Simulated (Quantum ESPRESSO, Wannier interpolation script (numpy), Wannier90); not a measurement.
# honeycomb Sb sheet capped with Br on both sides: intrinsic spin Hall effect, part 2 of 2

Wanted: a Wannier model of honeycomb Sb sheet capped with Br on both sides with spin–orbit coupling and its spin Hall conductivity.

Quantum ESPRESSO and Wannier90; PBE, plane waves, spinors with spin–orbit coupling; Wannier interpolation.

So far. Step 3 (Relaxation): Over 10 geometries the lattice constant goes from 5.166 to 5.181 Å and the thickness between the outer atoms from 5.02 to 5.04 Å; the total force ends at 0.0088 eV/Å. Step 4 (Self-consistent run): The run, held to time reversal, converged; its Fermi energy lies at -1.49 eV on this program's zero.

### 8. Subspace and localisation

Level of this step: PBE plane-wave DFT on spinors with spin-orbit coupling, PseudoDojo norm-conserving fully relativistic potentials; Wannier functions (Wannier90).

Wannier90 first disentangles the subspace, then fixes the gauge.

Input file w.win:

```
num_wann = 32
num_bands = 107
exclude_bands = 1-20
dis_win_max = 11.98
dis_froz_max = 0.59
dis_num_iter = 200
dis_conv_tol = 1e-7
dis_mix_ratio = 0.8
num_iter = 200
conv_tol = 1e-6
conv_window = 4
num_print_cycles = 50
guiding_centres = true
spinors = true
spn_formatted = true
write_u_matrices = true
begin projections
f=0.333333,0.666667,0.496890:s;p
f=0.666667,0.333333,0.503110:s;p
f=0.333333,0.666667,0.637349:s;p
f=0.666667,0.333333,0.362651:s;p
end projections
begin unit_cell_cart
ang
 5.18136225 0.00000000 0.00000000
 -2.59068112 4.48719133 0.00000000
 0.00000000 0.00000000 18.33000000
end unit_cell_cart
begin atoms_frac
Sb 0.33333333 0.66666667 0.49689037
Sb 0.66666667 0.33333333 0.50310963
Br 0.33333333 0.66666667 0.63734877
Br 0.66666667 0.33333333 0.36265123
end atoms_frac
mp_grid = 3 3 1
begin kpoints
 0.0000000000 0.0000000000 0.0000000000
 0.0000000000 0.3333333333 0.0000000000
 0.0000000000 0.6666666667 0.0000000000
 ... (the rest of the uniform mesh)
end kpoints
```

Command:

```console
$ OMP_NUM_THREADS=1 mpirun -n 4 wannier90.x w > wannier90.out
```

What it wrote:

```text
[excerpt: banners, tables of k-points and intermediate centres left out]
                                    SYSTEM
                                    ------
                              Lattice Vectors (Ang)
                    a_1     5.181362   0.000000   0.000000
                    a_2    -2.590681   4.487191   0.000000
                    a_3     0.000000   0.000000  18.330000
                   Unit Cell Volume:     426.16817  (Ang^3)
                        Reciprocal-Space Vectors (Ang^-1)
                    b_1     1.212651   0.700125  -0.000000
                    b_2     0.000000   1.400249   0.000000
                    b_3     0.000000  -0.000000   0.342782
 *----------------------------------------------------------------------------*
 |   Site       Fractional Coordinate          Cartesian Coordinate (Ang)     |
 +----------------------------------------------------------------------------+
 | sb   1   0.33333   0.66667   0.49689   |   -0.00000   2.99146   9.10800    |
 | sb   2   0.66667   0.33333   0.50311   |    2.59068   1.49573   9.22200    |
 | br   1   0.33333   0.66667   0.63735   |   -0.00000   2.99146  11.68260    |
 | br   2   0.66667   0.33333   0.36265   |    2.59068   1.49573   6.64740    |
 *----------------------------------------------------------------------------*
                                ------------
                                K-POINT GRID
                                ------------
             Grid size =  3 x  3 x  1      Total points =    9
 *---------------------------------- MAIN ------------------------------------*
 |  Number of Wannier Functions               :                32             |
[... cut ...]
 Final State
  WF centre and spread    1  ( -0.000055,  2.991518,  8.397185 )     1.93102485
  WF centre and spread    2  ( -0.000055,  2.991518,  8.397185 )     1.93102484
  WF centre and spread    3  ( -0.598286,  3.336895, -9.057552 )     1.75195429
  WF centre and spread    4  ( -0.598286,  3.336895, -9.057552 )     1.75195429
  WF centre and spread    5  (  0.598327,  3.336862, -9.057617 )     1.75181484
  WF centre and spread    6  (  0.598327,  3.336862, -9.057617 )     1.75181484
  WF centre and spread    7  ( -0.000004,  2.300590, -9.057649 )     1.75187130
  WF centre and spread    8  ( -0.000004,  2.300590, -9.057649 )     1.75187130
  WF centre and spread    9  (  2.590736,  1.495674, -8.397185 )     1.93102487
  WF centre and spread   10  (  2.590736,  1.495674, -8.397185 )     1.93102487
  WF centre and spread   11  (  3.188967,  1.150296,  9.057552 )     1.75195433
  WF centre and spread   12  (  3.188967,  1.150296,  9.057552 )     1.75195433
  WF centre and spread   13  (  1.992354,  1.150329,  9.057617 )     1.75181486
  WF centre and spread   14  (  1.992354,  1.150329,  9.057617 )     1.75181486
  WF centre and spread   15  (  2.590686,  2.186601,  9.057649 )     1.75187132
  WF centre and spread   16  (  2.590686,  2.186601,  9.057649 )     1.75187132
  WF centre and spread   17  ( -0.259850,  3.332428, -6.856791 )     1.14733770
  WF centre and spread   18  ( -0.259850,  3.332428, -6.856791 )     1.14733770
  WF centre and spread   19  ( -0.021160,  3.012153, -6.118094 )     1.17590972
  WF centre and spread   20  ( -0.021160,  3.012153, -6.118094 )     1.17590972
  WF centre and spread   21  (  0.442305,  3.041762, -6.815490 )     1.14981971
  WF centre and spread   22  (  0.442305,  3.041762, -6.815490 )     1.14981971
  WF centre and spread   23  ( -0.160224,  2.578452, -6.821775 )     1.14927916
  WF centre and spread   24  ( -0.160224,  2.578452, -6.821775 )     1.14927916
  WF centre and spread   25  (  2.850531,  1.154763,  6.856791 )     1.14733773
  WF centre and spread   26  (  2.850531,  1.154763,  6.856791 )     1.14733773
  WF centre and spread   27  (  2.611841,  1.475038,  6.118094 )     1.17590975
  WF centre and spread   28  (  2.611841,  1.475038,  6.118094 )     1.17590975
  WF centre and spread   29  (  2.148376,  1.445429,  6.815490 )     1.14981973
  WF centre and spread   30  (  2.148376,  1.445429,  6.815490 )     1.14981973
  WF centre and spread   31  (  2.750905,  1.908739,  6.821775 )     1.14927918
  WF centre and spread   32  (  2.750905,  1.908739,  6.821775 )     1.14927918
  Sum of centres and spreads ( 41.450898, 71.795061, -0.000000 )    47.23604669
         Spreads (Ang^2)       Omega I      =    38.726252864
        ================       Omega D      =     0.027147833
                               Omega OD     =     8.482645993
    Final Spread (Ang^2)       Omega Total  =    47.236046690
 Writing checkpoint file w.chk... done
 *---------------------------------------------------------------------------*
 |                               PLOTTING                                    |
 *---------------------------------------------------------------------------*
 *===========================================================================*
 *===========================================================================*
 All done: wannier90 exiting
```

This step gave:

| Property | Result |
| --- | --- |
| gauge-invariant spread | 38.73 Å² |
| diagonal spread | 0.02715 Å² |
| off-diagonal spread | 8.483 Å² |
| total spread | 47.24 Å² |

### 9. Check of the interpolation

Before any sum the model is held against the path.

Input file w.win:

```
(the same file with)
geninterp = true
```

Command:

```console
$ OMP_NUM_THREADS=1 postw90.x w > geninterp.out
```

What it wrote:

```text
[excerpt: banners, tables of k-points and intermediate centres left out]
                                    SYSTEM
                                    ------
                              Lattice Vectors (Ang)
                    a_1     5.181362   0.000000   0.000000
                    a_2    -2.590681   4.487191   0.000000
                    a_3     0.000000   0.000000  18.330000
                   Unit Cell Volume:     426.16817  (Ang^3)
                        Reciprocal-Space Vectors (Ang^-1)
                    b_1     1.212651   0.700125  -0.000000
                    b_2     0.000000   1.400249   0.000000
                    b_3     0.000000  -0.000000   0.342782
 *----------------------------------------------------------------------------*
 |   Site       Fractional Coordinate          Cartesian Coordinate (Ang)     |
 +----------------------------------------------------------------------------+
 | sb   1   0.33333   0.66667   0.49689   |   -0.00000   2.99146   9.10800    |
 | sb   2   0.66667   0.33333   0.50311   |    2.59068   1.49573   9.22200    |
 | br   1   0.33333   0.66667   0.63735   |   -0.00000   2.99146  11.68260    |
 | br   2   0.66667   0.33333   0.36265   |    2.59068   1.49573   6.64740    |
 *----------------------------------------------------------------------------*
 *-------------------------------- POSTW90 -----------------------------------*
 |  Number of Wannier Functions               :                32             |
 |  Number of electrons per state             :                 1             |
 |  Scissor shift applied to conduction bands :             0.000             |
 |  Number of valence bands                   :       not defined             |
 |  Fermi energy (eV)                         :             0.000             |
[... cut ...]
 *----------------------------------------------------------------------------*
 *----------------------------------------------------------------------------*
 *------------------------Generic Band Interpolation--------------------------*
 |  Compute Properties at given k-points      :                 T             |
 |  Calculate band gradients                  :                 F             |
 |  Write data into a single file             :                 T             |
 *----------------------------------------------------------------------------*
 *---------------------------------- K-MESH ----------------------------------*
 +----------------------------------------------------------------------------+
 |                    Distance to Nearest-Neighbour Shells                    |
 |                    ------------------------------------                    |
 |          Shell             Distance (Ang^-1)          Multiplicity         |
 |          -----             -----------------          ------------         |
 +----------------------------------------------------------------------------+
 | The b-vectors are chosen automatically                                     |
 | The following shells are used:                       1,  2                 |
 +----------------------------------------------------------------------------+
 |                        Shell   # Nearest-Neighbours                        |
 |                        -----   --------------------                        |
 |                          1               2                                 |
 |                          2               6                                 |
 +----------------------------------------------------------------------------+
 | Completeness relation is fully satisfied [Eq. (B1), PRB 56, 12847 (1997)]  |
 +----------------------------------------------------------------------------+
 |                  b_k Vectors (Ang^-1) and Weights (Ang^2)                  |
 |                  ----------------------------------------                  |
 |            No.         b_k(x)      b_k(y)      b_k(z)        w_b           |
 |            ---        --------------------------------     --------        |
 +----------------------------------------------------------------------------+
 |                           b_k Directions (Ang^-1)                          |
 |                           -----------------------                          |
 |            No.           x           y           z                         |
 |            ---        --------------------------------                     |
 +----------------------------------------------------------------------------+
 Reading restart information from file w.chk :
 written on   at 00:04:23 ... done
 *---------------------------------------------------------------------------*
 |                      Generic Band Interpolation routines                  |
 *---------------------------------------------------------------------------*
 |                                All done.                                  |
 *---------------------------------------------------------------------------*
 *===========================================================================*
 *===========================================================================*
 All done: postw90 exiting
```

Wannier model against the run's bands. Electronic bands along the path, in eV, zero at the Fermi level; # counts the bands kept:

| point | #15 | #16 | #17 | #18 | #19 | #20 | #21 | #22 |
| --- | --- | --- | --- | --- | --- | --- | --- | --- |
| Γ | -1.48 | -1.48 | 0.69 | 0.69 | 1.11 | 1.11 | 1.15 | 1.15 |
| halfway | -1.54 | -1.54 | 1.02 | 1.02 | 1.53 | 1.53 | 2.24 | 2.24 |
| M | -1.48 | -1.48 | 1.45 | 1.45 | 1.58 | 1.58 | 3.08 | 3.08 |
| halfway | -0.81 | -0.81 | 1.03 | 1.03 | 1.71 | 1.71 | 2.46 | 2.46 |
| K | 0.02 | 0.02 | 0.42 | 0.42 | 1.99 | 1.99 | 2.04 | 2.04 |
| halfway | -1.33 | -1.33 | 0.94 | 0.94 | 1.49 | 1.49 | 2.49 | 2.49 |
| Γ | -1.48 | -1.48 | 0.69 | 0.69 | 1.11 | 1.11 | 1.15 | 1.15 |

The same for DFT:

```csv
point,#15,#16,#17,#18,#19,#20,#21,#22
Γ,-1.48,-1.48,0.69,0.69,1.11,1.11,1.15,1.15
M,-1.50,-1.50,1.57,1.57,1.62,1.62,2.90,2.90
K,0.02,0.02,0.42,0.42,1.99,1.99,2.04,2.04
Γ,-1.48,-1.48,0.69,0.69,1.11,1.11,1.15,1.15
```

Numbers from this step:

| Item | Value |
| --- | --- |
| miss along the path near the Fermi energy, r.m.s. | 0.0595 eV |
| miss along the path near the Fermi energy, largest | 0.3241 eV |

### 10. Berry-phase sums

Now the model is summed over the zone. Several meshes show the convergence; the finer ones use the symmetry of the state to skip equivalent points.

A script takes Wannier90's subspace and gauge as they are, with no iterations of its own, and reads the exact spin matrices. Pairs of states closer than 0.02 eV are damped in the spin and orbital sums (the key broadening serves the optics alone). Meshes are rounded to multiples of the Wannier mesh, and the results are averaged over the point group, which imposes its zeros and equalities. The cell holds 18.3 Å along the normal, vacuum included. Logs give S/cm of that cell; tables and results give the sheet's conductance, and components with a current or field along the normal have no meaning.

Input file berry.in:

```
seed = w
model = wannier90
reduce_mesh = true
fermi_energy = -1.52914
temperature = 100
threads = 4
meshes = 36 36 1  78 78 1  117 117 1
outer_window = -17.01 11.98
frozen_window = -17.01 0.59
broadening = 0.1
filled_bands = 24
```

Command:

```console
$ python berry.py berry.in
```

What it wrote:

```text
Wannier interpolation of Berry-phase quantities

 bands 107, functions 32, k-points 9 (3 3 1), neighbours 8
 states in the outer window: 102 to 106; frozen: 28 to 30
 subspace: Omega_I = 38.7263 A^2 [...]; least singular value of the projections 6.00e-01; [...]; share on the trial orbitals 0.9565
 total spread 47.2360 A^2
   n      centre (A)                     spread (A^2)
   1   -0.0001    2.9915    8.3972     1.9310
   2   -0.0001    2.9915    8.3972     1.9310
   3   -0.5983    3.3369    9.2724     1.7520
   4   -0.5983    3.3369    9.2724     1.7520
   5    0.5983    3.3369    9.2724     1.7518
   6    0.5983    3.3369    9.2724     1.7518
[...]
sums are averaged over 24 operations of the point group (12 with time reversal)
 model ready after 0 s

 anomalous Hall conductivity at the Fermi level (S/cm)
   mesh            T = 0: yz          zx          xy    |  T: yz          zx          xy       seconds   points summed
   36   36    1          0.0         0.0         0.0  |         0.0         0.0         0.0       0.9      1296
   78   78    1          0.0         0.0         0.0  |         0.0         0.0         0.0       0.5       630
  117  117    1          0.0         0.0         0.0  |         0.0         0.0         0.0       1.0      1323
 mesh 36 36 1: spin Hall z:xy x:yz y:zx     197.6      -0.7       3.7; orbital     139.4      34.3     -14.0; Nernst   0.000   0.000   0.000
 mesh 78 78 1: spin Hall z:xy x:yz y:zx     203.5      -0.7       3.9; orbital     140.6      34.3     -13.4; Nernst   0.000   0.000   0.000
 mesh 117 117 1: spin Hall z:xy x:yz y:zx     203.5      -0.7       3.9; orbital     140.6      34.3     -13.4; Nernst   0.000   0.000   0.000
 largest part removed by the averaging on the shifted mesh 36 36 1 (noise of model and mesh): ahc 1, shc 0, ohc 1

 at the Fermi level, T = 100 K: states below 23.996, density of states 0.176 /eV a cell
[...]
plasma energies xx yy zz (eV):    0.392    0.392    0.000
[...]
spin Hall conductivity ((hbar/e) S/cm); rows current, columns field
   x        -4.5        0.0        0.0
             0.0        4.5       -0.7
             0.0       -3.9        0.0
   y         0.0        4.5        0.7
             4.5        0.0        0.0
             3.9        0.0        0.0
   z         0.0      203.5        0.0
          -203.5        0.0        0.0
             0.0        0.0        0.0
 orbital (atom-centred) Hall conductivity ((hbar/e) S/cm); rows current, columns field
   x       -85.4        0.0        0.0
             0.0       85.4       34.3
             0.0       13.4        0.0
   y         0.0       85.4      -34.3
            85.4        0.0        0.0
           -13.4        0.0        0.0
   z         0.0      140.6        0.0
          -140.6        0.0        0.0
             0.0        0.0        0.0
[...]
hybrid Wannier centres of the lowest 24 bands of the model
   normal  place   least direct gap (eV)   Z2
   b3      0.0          0.413                  1

 done after 4 s
```

Run time: 4.3 s. Hardware: 4 threads; peak memory 0.12 GiB.

The model misses the run's bands near the Fermi energy by more than 50 meV r.m.s. or 400 meV, so its sums are not taken as properties.

This step gave:

```yaml
least_singular_value_of_the_projections: 0.5996
miss_along_the_path_near_the_fermi_energy_r_m_s: 0.0595 eV
miss_along_the_path_near_the_fermi_energy_largest: 0.3241 eV
```

### 11. Results

- Hall conductivities: none obtained

No Hall value is taken from this chain: the model missed its limits, as told above.

[Logs and program files are shortened in this print: banners, set-up blocks, solver, clock and traceback lines can be left out without a mark of their own.]

[Logs are printed without paths, hosts, clocks, repeated set-up lines and the standing remarks that a program may print on its own settings, such as how far it seeks lower states.]

[Hosts, paths, dates, database ids (printed as entryN), source tags and the programs' standing remarks are cut or masked in the printed files.]

[Where a cell is said to come from a database of computed structures, the database is the Materials Project.]

[Lattice constants of own cells that a recipe calls measured were typed without a cited source.]

[This study's Quantum ESPRESSO runs used version 7.5.]
